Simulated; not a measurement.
## From PBE to G0W0: SnGeH2 (chair-type functionalised monolayer)

Aim: the quasiparticle gap of SnGeH2 (chair-type functionalised monolayer), starting from PBE.

Calculated with an electronic-structure code; PBE, then G0W0 on it, plane waves, PAW.

This is a report of a sequence of runs, with most program output left out.

### 1. The starting structure

The cell holds 4 atoms: 1 Ge, 1 Sn and 2 H. Cell: a = 4.222 Å, b = 4.222 Å, c = 35.300 Å, α = 90.0°, β = 90.0°, γ = 120.0°. Vacuum lies along c.

The start is a generated structure, not a measured one. The Coulomb interaction is cut off across the vacuum.

### 2. Relaxing the structure

Gaps follow bond lengths, so the structure is brought to rest first.

This step: DFT, PBE, plane waves, PAW; PAW set soft_1.

Contents of input.yaml:

```yaml
crystal:
  lattice:
    - [4.2221215, 0.0, 0.0]
    - [-2.11106075, 3.6564644769, 0.0]
    - [0.0, 0.0, 35.3]
  atoms:
    - { symbol: Ge, position: [0.3333333333, 0.6666666667, 0.5148347497] }
    - { symbol: Sn, position: [0.6666666667, 0.3333333333, 0.4904202078] }
    - { symbol: H, position: [0.3333333333, 0.6666666667, 0.5571265344] }
    - { symbol: H, position: [0.6666666667, 0.3333333333, 0.4428734656] }
  periodic: [true, true, false]
kpoints:
  mp_grid: { grid: [6, 6, 1] }
hamiltonian:
  xc: pbe
  pseudopotentials: { kind: paw, paw: { folder: soft_1 } }
scf:
  occupations: { method: fermi_dirac, width: 0.02 }
relax:
  f_tol: 0.01
  max_steps: 100
  cell: {}
```

On the command line:

```
$ dft run input.yaml --threads 8 --pin off --max-ram 17510MiB --backend cpu --events-out ev --progress --plain --runs-dir out
```

It took 5.2 s on 8 threads of INTEL XEON PLATINUM 8581C at 2.10GHz (Emerald Rapids), shared host; peak memory 0.94 GiB.

Step by step:

```tsv
step	energy less that of the first step (eV)	largest force component (eV/Å)	volume (Å³)
1	0.0000	0.9270	544.96
2	-0.1054	0.3055	570.70
3	-0.1218	0.1619	588.86
4	-0.1086	0.3958	598.42
5	-0.1237	0.0062	591.06
6*	-0.1265	0.0080	591.06
```

Relaxation steps marked * repeat the geometry before them on a plane-wave basis chosen anew for their cell, so energy and pressure can jump there. Relaxation step 4 was tried and not accepted.

Forces are held to the 6 operations that the run works with; a distortion that breaks them can't arise in this run.

```tsv
cell as run	before	after	change
a (Å)	4.222	4.397	+4.1 %
b (Å)	4.222	4.397	+4.1 %
```

The atoms that moved most (Å, along periodic axes as changes of fractional coordinates times the final cell, across vacuum about the mean position):

```tsv
atom	dx	dy	dz	length
Ge1	0.000	0.000	-0.043	0.043
Sn2	0.000	0.000	0.041	0.041
H3	0.000	0.000	0.018	0.018
H4	0.000	0.000	-0.016	0.016
```

The relaxed structure:

```xyz
4
Lattice="4.3971 0.0000 0.0000 -2.1985 3.8080 0.0000 0.0000 0.0000 35.3000" Properties=species:S:1:pos:R:3
Ge    0.0000    2.5387   18.1303
Sn    2.1985    1.2693   17.3533
H     0.0000    2.5387   19.6844
H     2.1985    1.2693   15.6175
```

### 3. Bands along the symmetry lines

The cheap functional maps the bands first; the places of the edges decide which points the dearer methods must see.

The cell differs from the one that the last finished run ended in (c 35.300 → 31.300 Å).

Contents of input.yaml:

```yaml
crystal:
  lattice:
    - [4.397073052, 0.0, 0.0]
    - [-2.198536526, 3.8079769653, 0.0]
    - [0.0, 0.0, 31.3]
  atoms:
    - { symbol: Ge, position: [0.3333333333, 0.6666666667, 0.5153142298] }
    - { symbol: Sn, position: [0.6666666667, 0.3333333333, 0.4904890664] }
    - { symbol: H, position: [0.3333333333, 0.6666666667, 0.5649653993] }
    - { symbol: H, position: [0.6666666667, 0.3333333333, 0.4350346007] }
  periodic: [true, true, false]
kpoints:
  mp_grid: { grid: [6, 6, 1] }
  band_path:
    path:
      - [0, 0, 0]
      - [0.5, 0, 0]
      - [0.3333333333333, 0.3333333333333, 0]
      - [0, 0, 0]
    npoints: 10
hamiltonian:
  xc: pbe
  pseudopotentials: { kind: paw, paw: { folder: soft_1 } }
scf:
  occupations: { method: fermi_dirac, width: 0.02 }
  n_extra_bands: 5
output:
  eigenvalues: true
  forces: true
  stress: true
  write_density: true
  write_potential: true
  elf: true
  volumetric_format: npy
```

Run time: 2.3 s. Hardware: 8 threads; peak memory 0.96 GiB; 15 s of CPU time.

This step gave:

```
filled bands                    : 15
gap                             : 0.6089 eV
valence top at                  : Γ
conduction bottom at            : Γ
least direct gap                : 0.6089 eV
cell height                     : 31.30 Å
thickness between outer atoms   : 4.067 Å
ionisation potential (top face) : 4.874 eV
electron affinity (top face)    : 4.265 eV
```

The gap is direct, at Γ.

The electronic bands at the labelled points (eV, zero at the top of the highest nominally filled band):

```tsv
point	band 12	band 13	band 14	band 15	band 16	band 17	band 18	band 19
Γ	-5.69	-2.27	0.00	0.00	0.61	3.76	3.80	3.80
halfway	-5.94	-2.63	-2.29	-0.78	2.01	4.00	4.26	5.17
M	-6.91	-3.26	-2.52	-1.32	1.75	3.68	4.42	6.07
halfway	-7.00	-3.15	-2.57	-2.09	3.12	3.83	4.56	4.98
K	-7.19	-2.95	-2.73	-2.59	4.19	4.20	4.20	5.68
halfway	-6.07	-2.73	-2.38	-1.34	3.13	3.58	4.16	4.96
Γ	-5.69	-2.27	0.00	0.00	0.61	3.76	3.80	3.80
```

ELF in the ca plane at fractional y = 0.333, with atoms of Sn and H within 0.2 Å of it. It is the smooth field of the valence electrons, not physical close to the nuclei.

Values in units of 1e-1, 7 rows by 16 columns, each cell a mean:
```
 0.0  0.0  0.0  0.4  5.2  8.6  5.4  3.2  4.5  2.0  0.3  0.1  0.0  0.0  0.0  0.0
 0.0  0.0  0.0  2.2  9.0 10.0  7.8  1.2  2.4  2.3  0.1  0.0  0.0  0.0  0.0  0.0
 0.0  0.0  0.0  2.6  9.3 10.0  7.9  0.7  2.1  2.5  0.1  0.0  0.0  0.0  0.0  0.0
 0.0  0.0  0.0  0.9  7.2  9.6  6.7  2.6  3.7  2.1  0.2  0.0  0.0  0.0  0.0  0.0
 0.0  0.0  0.0  0.0  1.3  3.5  2.2  3.9  5.5  2.2  1.7  0.7  0.0  0.0  0.0  0.0
 0.0  0.0  0.0  0.0  0.0  0.1  0.3  3.3  4.7  2.7  4.5  2.2  0.1  0.0  0.0  0.0
 0.0  0.0  0.0  0.0  0.2  1.0  0.9  3.9  5.4  2.3  2.7  1.2  0.1  0.0  0.0  0.0
```
Columns run along c (16.0 Å, from fractional 0.25 to 0.76 of the cell), rows up along a (4.4 Å). Atoms in or near the plane, at fractional coordinates: Sn at (0.49, 0.67), H at (0.44, 0.67).

Valence density in the ca plane at fractional y = 0.333, with atoms of Sn and H within 0.2 Å of it. It is the smooth field of the valence electrons, not physical close to the nuclei.

Ten steps, logarithmic in the rise over the least value, from '0' (0 e/Å³) to '9' (10 e/Å³), each cell a mean:
```
00000000000000000000011223221000000000000000
00000000000000000001222455421000000000000000
00000000000000000013434688732100000000000000
00000000000000000024545899842100000000000000
00000000000000000024544799742100000000000000
00000000000000000012233577531100000000000000
00000000000000000000112233321000000000000000
00000000000000000000001122221000000000000000
00000000000000000000000112221100000000000000
00000000000000000000000011221100000000000000
00000000000000000000000012221100000000000000
00000000000000000000000112221100000000000000
```
Columns run along c (16.0 Å, from fractional 0.21 to 0.72 of the cell), rows up along a (4.4 Å). Atoms in or near the plane, at fractional coordinates: Sn at (0.49, 0.67), H at (0.44, 0.67).

### 4. G0W0 on the 6×6×1 mesh

G0W0 replaces the xc potential by the self-energy, built once from these orbitals. Only a window of levels is corrected, while the sums run over the empty bands that the input names. This step takes PAW set soft_1 files.

This step: G0W0 on PBE, plane waves, PAW; PAW set soft_1.

input.yaml, the sections that differ from step 3:

```yaml
kpoints:
  mp_grid: { grid: [6, 6, 1] }
scf:
  occupations: { method: fixed }
  convergence: { dr2_threshold: 1.0e-10 }
gw:
  n_empty_bands: 1016
  ecut_chi: 90.0
  qp_bands: [v2, c2]
  qp_kpoints: band_edges
  screening: { model: contour_deformation }
# crystal, hamiltonian: as in step 3
# output: removed
```

Elapsed: 7 min, on 8 threads; peak memory 15 GiB.

This step gave:

```yaml
bands_summed: 1031
plane_waves_in_the_screening_matrix: 1015
q_points_in_the_mesh: 36
g0w0_gap_on_the_mesh: 1.189 eV
k_of_the_valence_top: 0, 0, 0
k_of_the_conduction_bottom: 0, 0, 0
starting_gap_on_the_mesh: 0.6089 eV
z_at_the_valence_top: 0.6281
z_at_the_conduction_bottom: 0.6390
least_direct_g0w0_gap_on_the_computed_points: 1.189 eV
```

The gap on the mesh goes from 0.61 eV to 1.19 eV, a correction of +0.58 eV. Between the two edge states, bare exchange in place of the xc potential would open the gap by 4.39 eV, and correlation takes back 3.81 eV.

Limits: finite bands, cutoff and mesh; coarse mesh for a sheet; no spin-orbit coupling. v1 is the top filled band, c1 the lowest empty one. The levels before and after the correction (eV, zero at the valence-band top of each column):

```tsv
	conduction bottom	valence top
Kohn-Sham	0.61	0.00
G0W0	1.19	0.00
```

```tsv
	level	occupation	energy (eV)
Kohn-Sham	Γ v2-v1	2	0.000
Kohn-Sham	Γ c1	0	0.609
Kohn-Sham	Γ c2	0	3.757
G0W0	Γ v2-v1	2	0.000
G0W0	Γ c1	0	1.189
G0W0	Γ c2	0	4.409
```

The parts of the quasiparticle energy at the two band edges (eV; QP = start + Σx + Σc − Vxc):

```tsv
run	edge	start	Σx	Σc	Vxc	Z	QP
G0W0	valence top	-4.97	-14.42	0.79	-13.23	0.63	-5.36
G0W0	conduction bottom	-4.36	-10.18	-3.02	-13.39	0.64	-4.17
```

### 5. What spin-orbit coupling does to the gap

Spin-orbit coupling can split or shift the edges; a non-collinear run measures by how much.

This step: DFT, PBE with spin-orbit coupling, plane waves, PAW; PAW set soft_1.

Contents of input.yaml:

```yaml
crystal:
  lattice:
    - [4.397073052, 0.0, 0.0]
    - [-2.198536526, 3.8079769653, 0.0]
    - [0.0, 0.0, 31.3]
  atoms:
    - { symbol: Ge, position: [0.3333333333, 0.6666666667, 0.5153142298] }
    - { symbol: Sn, position: [0.6666666667, 0.3333333333, 0.4904890664] }
    - { symbol: H, position: [0.3333333333, 0.6666666667, 0.5649653993] }
    - { symbol: H, position: [0.6666666667, 0.3333333333, 0.4350346007] }
  periodic: [true, true, false]
kpoints:
  mp_grid: { grid: [6, 6, 1] }
  band_path:
    path:
      - [0, 0, 0]
      - [0.5, 0, 0]
      - [0.3333333333333, 0.3333333333333, 0]
      - [0, 0, 0]
    npoints: 10
hamiltonian:
  xc: pbe
  pseudopotentials: { kind: paw_fr, paw: { folder: soft_1 } }
scf:
  occupations: { method: fermi_dirac, width: 0.02 }
  n_extra_bands: 10
magnetization:
  noncollinear: true
  spin_orbit: true
output:
  eigenvalues: true
  forces: true
  stress: true
  write_density: true
  write_potential: true
  elf: true
  volumetric_format: npy
```

The job ended after 12 s (8 threads; peak memory 2.4 GiB).

Numbers from this step:

| Item | Value |
| --- | --- |
| filled bands | 30 |
| gap | 0.4709 eV |
| valence top at | Γ |
| conduction bottom at | Γ |
| least direct gap | 0.4709 eV |
| cell height | 31.30 Å |
| thickness between outer atoms | 4.067 Å |
| ionisation potential (top face) | 4.731 eV |
| electron affinity (top face) | 4.260 eV |

The gap stands −0.14 eV against PBE.

With spin-orbit coupling the PBE gap goes from 0.609 eV to 0.471 eV, a change of −0.138 eV, read at the same corners and edge points and on the mesh. Added to the G0W0 gap, 1.189 eV, it gives 1.051 eV.

### 6. Outcome

```yaml
pbe_gap: 0.61 eV, direct
g0w0_gap_on_the_mesh: 1.19 eV, from k = Γ to k = Γ
with_the_spin_orbit_change: 1.05 eV
gw_settings: 6×6×1 mesh, 1016 empty bands, screening to 90 eV, PAW set soft_1 files
known_limits: not at the basis limit; coarse mesh for a sheet
```

The correction moves the gap on the mesh from 0.61 eV to 1.19 eV (+0.58 eV): the valence edge shifts by −0.39 eV and the conduction edge by +0.19 eV on the run's own scale; in a sheet such absolute shifts are far from their band limit. Z is 0.63 and 0.64 at the edges, low enough that weight is lost to satellites. The GW step took 7 min, about 184 times the 2.3 s of the PBE step. Bands and cutoff are finite, so the gap is not at the basis limit. The miss can reach some tenths of an eV and take either sign; the mesh is an error of its own. The mesh in the plane is coarse for a sheet; gap and any exciton binding can still move on denser ones.

[Paths, hosts, dates, memory and timing lines, banners, echoed tables and standing remarks are left out of the program output.]

[Logs are printed without paths, hosts, clocks, repeated set-up lines and the standing remarks that a program may print on its own settings, such as how far it seeks lower states.]

[Runs of the session that timed out or met a known fault of the program may be left out.]

[Cells called generated may have been cut or substituted from an entry of the Crystallography Open Database or the Materials Project.]

[Hosts, paths, dates, database ids (printed as entryN), source tags and the programs' standing remarks are cut or masked in the printed files.]
